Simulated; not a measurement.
# 1T-IrO2 monolayer in a perpendicular field, part 3 of 3

Wanted: the out-of-plane response of the 1T-IrO2 monolayer. A positive field points along +c.

Plane-wave DFT, PBE-D3(BJ), built-in PAW (the session's first sound run).

So far. Step 7 (Atoms held, field -0.3 V/Å): The dipole is -0.0414 e·Å. Step 8 (Response, atoms held): The induced dipole is that of a conductor 2.93 Å thick.

## (9) Relaxing in the field, field 0.1 V/Å

This step: plane-wave DFT, PBE-D3(BJ), built-in PAW.

Now the atoms may follow the field. A weak field makes forces of meV/Å to tens of meV/Å, so the force tolerance is set well below the usual one.

File input.yaml:

```yaml
crystal:
  lattice:
    - [3.1356875529, 0.0, 0.0]
    - [-1.5678437765, 2.7155850792, 0.0]
    - [0.0, 0.0, 19.7979728534]
  atoms:
    - { symbol: O, position: [0.6666666667, 0.3333333333, 0.4545919962] }
    - { symbol: Ir, position: [0.0, 0.0, 0.5] }
    - { symbol: O, position: [0.3333333333, 0.6666666667, 0.5454080038] }
kpoints:
  mp_grid: { grid: [12, 12, 1] }
hamiltonian:
  xc: pbe
  dispersion: d3bj
scf:
  occupations: { method: fermi_dirac, width: 0.05 }
  convergence: { dr2_threshold: 1.0e-10 }
efield:
  axis: 3
  dipole_correction: true
  ramp_position: 0.9172
  ramp_width: 0.1657
  amplitude: 0.1
relax:
  f_tol: 0.001
  max_steps: 60
output:
  write_potential: true
  write_density: true
  volumetric_format: npy
```

Started as:

```bash
$ dft run input.yaml --threads 2 --pin off --max-ram 3072MiB --backend cpu --events-out ev --progress --plain --runs-dir out
```

Numbers of over 12 decimals in the logs are rounded to 6 here.

What it wrote:

```text
[...]
Crystal: 3 atoms, lattice volume = 168.584 Å³
Basis set: ecut = 420 eV, 3271 PW (Γ), exchange–correlation on 48×48×270 points (8 copies of the dense FFT grid, shifted against one another)
Bands: 19, of which v1, the nominal top of the filled ones, is band 15 counted from 1 (14 counted from 0)
Symmetry: 6 space group operations
k-points: 19 of 144 (time reversal used)
[...]
SCF iter   1: F=—  HF=-13068.940960 eV  |F-HF|=—  |Δ(HF+E_count)|=         —  Δρ=7.47e-2  dr2=7.96e0  ethr=3.10e-3  p=0.016 e·Å  D=1.76e-2 V/Å  ΔV_dip=-0.35 eV  dr2_dipole=3.38e-5  V_vac-E_F(+/−)=7.34/6.10 eV  ⟨swp⟩=7.5  Hψ=1969  notcnv=0
[...]
SCF iter  12: F=-13067.287900 eV  HF=-13067.287900 eV  |F-HF|=1.53e-10  |Δ(HF+E_count)|=   1.67e-9  Δρ=6.25e-8  dr2=1.01e-11  ethr=1.00e-12  p=0.014 e·Å  D=1.48e-2 V/Å  ΔV_dip=-0.29 eV  dr2_dipole=9.02e-13  V_vac-E_F(+/−)=6.93/5.64 eV  ⟨swp⟩=7.1  Hψ=1797  notcnv=0
SCF 1 converged in 12 iterations: F = -13067.287900 eV  dr2 = 1.01e-11
[...]
relax step   1: F+E_penalty+E_count = -13067.28790047 eV  Δ(F+E_penalty+E_count) = +0.000e0 eV  max|allowed force component| = 5.169e-2 eV/Å  Δτ_max = 0.0000 Å  (12 SCF iters, accepted)
[...]
SCF iter   8: F=-13067.287965 eV  HF=-13067.287965 eV  |F-HF|=3.06e-10  |Δ(HF+E_count)|=  9.37e-10  Δρ=1.34e-7  dr2=3.47e-11  ethr=1.00e-12  p=0.015 e·Å  D=1.57e-2 V/Å  ΔV_dip=-0.31 eV  dr2_dipole=2.06e-15  V_vac-E_F(+/−)=6.92/5.65 eV  ⟨swp⟩=7.0  Hψ=1814  notcnv=0
SCF 2 converged in 8 iterations: F = -13067.287965 eV  dr2 = 3.47e-11
relax step   2: F+E_penalty+E_count = -13067.28796493 eV  Δ(F+E_penalty+E_count) = -6.447e-5 eV  max|allowed force component| = 2.805e-2 eV/Å  Δτ_max = 0.0011 Å  (8 SCF iters, accepted)
SCF iter   1: F=—  HF=-13067.288018 eV  |F-HF|=—  |Δ(HF+E_count)|=         —  Δρ=2.15e-4  dr2=7.69e-5  ethr=2.69e-6  p=0.015 e·Å  D=1.57e-2 V/Å  ΔV_dip=-0.31 eV  dr2_dipole=1.19e-5  V_vac-E_F(+/−)=6.92/5.65 eV  ⟨swp⟩=2.0  Hψ=793  notcnv=0
[...]
SCF iter   8: F=-13067.287992 eV  HF=-13067.287992 eV  |F-HF|=6.06e-10  |Δ(HF+E_count)|=   3.14e-9  Δρ=1.91e-7  dr2=6.84e-11  ethr=1.00e-12  p=0.016 e·Å  D=1.68e-2 V/Å  ΔV_dip=-0.33 eV  dr2_dipole=1.38e-13  V_vac-E_F(+/−)=6.91/5.66 eV  ⟨swp⟩=7.8  Hψ=1965  notcnv=0
SCF 3 converged in 8 iterations: F = -13067.287992 eV  dr2 = 6.84e-11
relax step   3: F+E_penalty+E_count = -13067.28799175 eV  Δ(F+E_penalty+E_count) = -2.682e-5 eV  max|allowed force component| = 4.791e-4 eV/Å  Δτ_max = 0.0013 Å  (8 SCF iters, accepted)
[...]
the band table was solved once a step of the walk had ended and its energy, with any forces and stress, was formed, with the checks that follow a solve (2430 applications of the Hamiltonian). They found nothing against the state; the energy, forces and stress were not computed again (output.eigenvalues in the input reference)
[...]
SCF converged after 8 iterations
Free energy (F): -13067.287992 eV
[...]
Internal energy: -13067.262029 eV  (E = F + TS)
E sigma→0 (E₀):  -13067.275010 eV
Entropy (-TS):   -0.025963 eV (-8.654 meV/atom)
Fermi energy:    -2.485277 eV
Dipole field:    D = 0.016774 V/Å  (p = 0.015628 e·Å, saw-weighted, corrected)
Work function:   not extracted (applied field tilts the vacuum); planar V_es + V_field profile in the machine report
[...]
--- Forces (eV/Å), atoms counted from 1 ---
  atom   1  O      0.00000000     0.00000000    -0.00036857
  atom   2  Ir    -0.00000000    -0.00000000    -0.00011076
  atom   3  O     -0.00000000    -0.00000000     0.00047893
  max |Σ_I F_I| component: 4.02e-7 eV/Å
--- Band table (eV; the first three rows and the last of 19) ---
  k-point 0: bands = [... 11 lower, -5.4263, -4.4266, -4.4266, -2.0004, 1.9048, 1.9048, 2.1624, 3.2671]
  k-point 1: bands = [... 11 lower, -5.4342, -4.0724, -4.0687, -1.9644, 1.5657, 1.8205, 2.3894, 3.4490]
  k-point 2: bands = [... 11 lower, -5.2941, -3.6452, -3.5518, -1.9908, 0.8927, 1.6219, 3.0267, 3.8935]
  k-point 18: bands = [... 11 lower, -6.0791, -4.2208, -2.5367, -2.5094, 0.4665, 0.4793, 7.9573, 8.0978]
--- Relaxed structure (3 steps of the walk, 3 accepted, 0 SCFs on fresh bases) ---
  F+E_penalty+E_count = -13067.28799175 eV   max|allowed force component| = 4.791e-4 eV/Å
  atoms:
    - { symbol: O, position: [0.666667, 0.333333, 0.454530] }
    - { symbol: Ir, position: [0, 0, 0.500119] }
    - { symbol: O, position: [0.333333, 0.666667, 0.545351] }
```

Wall time 7 s (2 threads of AMD EPYC 7B13 (Zen 3), shared host); peak memory 0.44 GiB; 13 s of CPU time.

No atom moved by 0.005 Å in the relaxation.

This step gave:

* energy at zero smearing: -13067.2750 eV
* dipole along the normal: 0.01563 e·Å

The relaxation took 3 steps and lowered the energy by 9.1e-5 eV; the largest force on the free atoms ends at 4.8e-4 eV/Å.

The dipole is 0.0156 e·Å.

## (10) Relaxing in the field, field -0.1 V/Å

The opposite sign, again from the field-free geometry; the difference of the two cancels what relaxes without a field.

Changes to input.yaml since step 9:

```diff
@@ -22,3 +22,3 @@
   ramp_width: 0.1657
-  amplitude: 0.1
+  amplitude: -0.1
 relax:
```

What it wrote:

```text
[...]
Crystal: 3 atoms, lattice volume = 168.584 Å³
Basis set: ecut = 420 eV, 3271 PW (Γ), exchange–correlation on 48×48×270 points (8 copies of the dense FFT grid, shifted against one another)
Bands: 19, of which v1, the nominal top of the filled ones, is band 15 counted from 1 (14 counted from 0)
Symmetry: 6 space group operations
k-points: 19 of 144 (time reversal used)
[...]
k-point 18: bands = [... 11 lower, -6.0790, -4.2206, -2.5365, -2.5092, 0.4667, 0.4795, 7.9575, 8.0980]
--- Relaxed structure (3 steps of the walk, 3 accepted, 0 SCFs on fresh bases) ---
  F+E_penalty+E_count = -13067.28799175 eV   max|allowed force component| = 4.793e-4 eV/Å
  atoms:
    - { symbol: O, position: [0.666667, 0.333333, 0.454649] }
    - { symbol: Ir, position: [0, 0, 0.499881] }
    - { symbol: O, position: [0.333333, 0.666667, 0.545470] }
[key lines of the parts left out:]
SCF converged after 8 iterations
Free energy (F): -13067.287992 eV
Fermi energy:    -2.485112 eV
Dipole field:    D = -0.016774 V/Å  (p = -0.015628 e·Å, saw-weighted, corrected)
```

It took 6.7 s on 2 threads; peak memory 0.44 GiB.

No atom moved by 0.005 Å in the relaxation.

Numbers from this step:

```
dipole along the normal : -0.01563 e·Å
```

The relaxation took 3 steps and lowered the energy by 9.1e-5 eV; the largest force on the free atoms ends at 4.8e-4 eV/Å.

The dipole is -0.0156 e·Å.

## (11) Response, atoms relaxed

This step: plane-wave DFT, PBE-D3(BJ), built-in PAW; response to a field along the normal, atoms relaxed.

The same analysis on the two relaxed runs holds the ionic part too; their mesh is coarser, so small differences from the held value can come from that.

This step gave:

* equivalent conductor thickness p/(ε₀AE): 3.321 Å

Table of dipole of the cell by applied field:

```tsv
applied field (V/Å)	dipole of the cell (e·Å)
-0.1000	-0.0156
0.1000	0.0156
```

Local field over the applied field, running mean. From the potentials at -0.1 and 0.1 V/Å; running mean over 2.5 Å. Local field over applied field against z:

```tsv
z (Å)	local field over applied field
4.11	1.000
4.55	1.000
4.84	1.000
5.28	0.999
5.72	0.997
6.16	0.990
6.45	0.978
6.89	0.934
7.33	0.822
7.77	0.873
8.07	0.879
8.51	0.508
8.95	0.0168
9.24	-0.163
9.68	-0.00789
10.12	-0.00789
10.56	-0.163
10.85	0.0168
11.29	0.508
11.73	0.879
12.03	0.873
12.47	0.822
12.91	0.934
13.35	0.978
13.64	0.990
14.08	0.997
14.52	0.999
14.96	1.000
15.25	1.000
15.69	1.000
```

Electrons, planar mean, per unit field. Induced electron density against z:

```tsv
z (Å)	induced electron density (e/Å³ per V/Å)
5.5	6.4e-6
6.0	2.8e-5
6.5	9.2e-5
7.0	3.3e-4
7.5	0.00115
8.0	0.00403
8.5	0.0136
9.0	-0.0197
9.5	-0.0628
10.0	0.0197
10.5	0.0599
11.0	-0.00420
11.5	-0.00866
12.0	-0.00241
12.5	-7.0e-4
13.0	-2.0e-4
13.5	-5.8e-5
14.0	-1.4e-5
14.5	-1.3e-6
```

The induced dipole is that of a conductor 3.32 Å thick.

## (12) A changed input

This step: plane-wave DFT, PBE-D3(BJ), built-in PAW.

An input spoilt on purpose, to show how the run answers: it repeats the earlier run at 0.1 V/Å with efield.ramp_width from 0.1657 to 0.9, and scf.max_iter set to 60.

input.yaml, the sections that differ from step 10:

```yaml
kpoints:
  mp_grid: { grid: [18, 18, 1] }
  band_path:
    path: [[0, 0, 0], [0.5, 0, 0], [0.33333333, 0.33333333, 0], [0, 0, 0]]
    npoints: 16
scf:
  occupations: { method: fermi_dirac, width: 0.05 }
  convergence: { dr2_threshold: 1.0e-10 }
  max_iter: 60
efield:
  axis: 3
  dipole_correction: true
  ramp_position: 0.9172
  ramp_width: 0.9
  amplitude: 0.1
# crystal, hamiltonian, output: as in step 10
# relax: removed
```

What it wrote:

```text
Engine: dft, x86_64-unknown-linux-gnu
Pseudopotentials: kind: paw
Pseudopotential: O, paw, valence charge 6, recommended cutoff 420 eV (normal), O.paw
Pseudopotential: Ir, paw, valence charge 17, recommended cutoff 420 eV (normal), Ir.paw
Functional definition: PBE
  parameter kappa = 0.804
  parameter beta = 0.066725
  exchange = pbe_x(kappa = kappa, mu = beta*pi^2/3)
  correlation = pbe_c(beta = beta)
Crystal: 3 atoms, lattice volume = 168.584 Å³
Basis set: ecut = 420 eV, 3271 PW (Γ)
Bands: 19, of which v1, the nominal top of the filled ones, is band 15 counted from 1 (14 counted from 0)
Symmetry: 6 space group operations
k-points: 37 of 324 (time reversal used)
Non-local potential: O, projectors of the file, l = 0: 2, l = 1: 2, l = 2: 1
Non-local potential: Ir, projectors of the file, l = 0: 3, l = 1: 2, l = 2: 2, l = 3: 1
PAW form: soft (Blöchl's): semilocal exchange-correlation on the pseudo side does not see the compensation charge
PAW one-centre angular grid: O, 110 points (default); XC on 64 Gauss nodes
PAW one-centre angular grid: Ir, 590 points (default); XC on 64 Gauss nodes
Initial density: superposition of atomic densities (neutral atoms: chi_scale 0, normalization atom, screened)
Initial wavefunctions: pseudopotential atomic-orbital guess
Functional: x = pbe(κ = 0.804, μ = 0.219515), c = pbe(β = 0.066725)
Error: efield: ion 0 (O) at fractional coordinate 0.4546 along the field axis lies inside the sawtooth ramp with 2 of the planes that the density is read on at each end, [0.9024, 0.8320] — the ramp must sit in vacuum (an ion there feels the fictitious reversed slope); set or move the ramp (efield.ramp_position / ramp_width) or move the geometry
```

It took 0.28 s on 2 threads; peak memory 0.29 GiB.

The program refused the input before any cycle.

The program's message: “Error: efield: ion 0 (O) at fractional coordinate 0.4546 along the field axis lies inside the sawtooth ramp with 2 of the planes that the density is read on at each end, [0.9024, 0.8320] — the ramp mu …”

The fault put into the input: a ramp so wide that it reaches the atoms.

## (13) A changed input

This step: plane-wave DFT, PBE-D3(BJ), built-in PAW, but for the change named below.

Another changed input: it repeats the earlier run at 0.1 V/Å with hamiltonian.dispersion from d3bj to d3bjatm and scf.mixing.preconditioner to resta.

Changes to input.yaml since step 12:

```diff
@@ -16,3 +16,3 @@
   xc: pbe
-  dispersion: d3bj
+  dispersion: d3bjatm
 scf:
@@ -20,3 +20,3 @@
   convergence: { dr2_threshold: 1.0e-10 }
-  max_iter: 60
+  mixing: { preconditioner: resta }
 efield:
@@ -25,3 +25,3 @@
   ramp_position: 0.9172
-  ramp_width: 0.9
+  ramp_width: 0.1657
   amplitude: 0.1
```

What it wrote:

```text
[...]
Crystal: 3 atoms, lattice volume = 168.584 Å³
Basis set: ecut = 420 eV, 3271 PW (Γ)
Bands: 19, of which v1, the nominal top of the filled ones, is band 15 counted from 1 (14 counted from 0)
Symmetry: 6 space group operations
k-points: 37 of 324 (time reversal used)
[...]
SCF iter   1: F=—  HF=-13068.942336 eV  |F-HF|=—  |Δ(HF+E_count)|=         —  Δρ=7.47e-2  dr2=7.96e0  ethr=3.10e-3  p=0.016 e·Å  D=1.76e-2 V/Å  ΔV_dip=-0.35 eV  dr2_dipole=3.31e-5  V_vac-E_F(+/−)=7.34/6.10 eV  ⟨swp⟩=7.4  Hψ=3805  notcnv=0
[...]
SCF iter  12: F=-13067.292026 eV  HF=-13067.292026 eV  |F-HF|=1.82e-12  |Δ(HF+E_count)|=   2.38e-9  Δρ=2.69e-7  dr2=4.49e-11  ethr=1.00e-12  p=0.014 e·Å  D=1.48e-2 V/Å  ΔV_dip=-0.29 eV  dr2_dipole=1.11e-12  V_vac-E_F(+/−)=6.92/5.64 eV  ⟨swp⟩=3.1  Hψ=2897  notcnv=0
SCF 1 converged in 12 iterations: F = -13067.292026 eV  dr2 = 4.49e-11
[...]
SCF converged after 12 iterations
Stability not checked: this state was not tested for a lower state beside it, because the mixer in use, unlike msr1, does not test its closes by its own steps (another_mixer; see scf.mixing.algorithm and scf.lower_state_search)
Free energy (F): -13067.292026 eV
[...]
Internal energy: -13067.269386 eV  (E = F + TS)
E sigma→0 (E₀):  -13067.280706 eV
Entropy (-TS):   -0.022640 eV (-7.547 meV/atom)
Fermi energy:    -2.476415 eV
Dipole field:    D = 0.014808 V/Å  (p = 0.013796 e·Å, saw-weighted, corrected)
Work function:   not extracted (applied field tilts the vacuum); planar V_es + V_field profile in the machine report
[...]
--- Band table (eV; the first three rows and the last of 37) ---
  k-point 0: bands = [... 11 lower, -5.4233, -4.4247, -4.4247, -2.0034, 1.9081, 1.9081, 2.1614, 3.2477]
  k-point 1: bands = [... 11 lower, -5.4646, -4.2402, -4.2252, -1.9835, 1.7455, 1.8695, 2.2628, 3.3318]
  k-point 2: bands = [... 11 lower, -5.3899, -3.9130, -3.8888, -1.9577, 1.3563, 1.7647, 2.5606, 3.5491]
  k-point 36: bands = [... 11 lower, -6.0764, -4.2249, -2.5226, -2.5167, 0.4737, 0.4758, 7.9495, 8.1060]
```

Run time: 10 s. Hardware: 2 threads; peak memory 0.48 GiB; 19 s of CPU time.

This step gave:

* energy at zero smearing: -13067.2807 eV
* dipole along the normal: 0.01380 e·Å

Electronic bands along the path, in eV, zero at the Fermi level:

```tsv
point	band 11	band 12	band 13	band 14	band 15	band 16	band 17	band 18
Γ	-2.95	-2.95	-1.95	-1.95	0.47	4.38	4.38	4.64
halfway	-4.20	-2.72	-0.87	-0.74	0.22	2.80	3.92	6.40
M	-4.23	-2.93	-1.30	-1.04	-0.58	2.70	3.97	9.27
halfway	-4.38	-3.20	-1.50	-0.65	-0.08	2.74	3.47	9.80
K	-4.33	-3.60	-1.75	-0.05	-0.04	2.95	2.95	10.43
halfway	-4.80	-2.52	-1.07	-0.22	-0.07	2.81	3.49	6.94
Γ	-2.95	-2.95	-1.95	-1.95	0.47	4.38	4.38	4.64
```

```tsv
quantity	this run	earlier run	difference
dipole along the normal (e·Å)	0.01380	0.01380	-2.4e-7
```

The dipole moves by under 0.5 % or 5e-5 e·Å. The run took 12 SCF cycles against 11.

Of the bands kept, 1 crosses the Fermi level on this path.

## (14) Outcome

| Quantity | Value |
| --- | --- |
| gap without field | none |
| work function, upper face | 6.31 eV |
| equivalent conductor thickness, atoms held | 2.93 Å |
| equivalent conductor thickness, atoms relaxed | 3.32 Å |

**Reading.** The induced dipole equals that of a perfect conductor 2.93 Å thick, while the outer atoms lie 1.80 Å apart. Letting the atoms follow the field adds 0.39 Å to the equivalent conductor thickness: the ionic part of the response. There is no gap over 0.03 eV, with or without the field. The first relaxation ran with spin and lost its moment, and the later runs have none; other magnetic states were not tried. Spin-orbit coupling is left out, which matters for the bands of elements this heavy.

[Logs are printed without paths, hosts, clocks, repeated set-up lines and the standing remarks that a program may print on its own settings, such as how far it seeks lower states.]

[Hosts, paths, dates, database ids (printed as entryN), source tags and the programs' standing remarks are cut or masked in the printed files.]

[Maps of the electrostatic potential energy from the program leave out the sawtooth potential of an applied field or a dipole correction, so their vacuum need not be flat; planar profiles and work functions include it.]
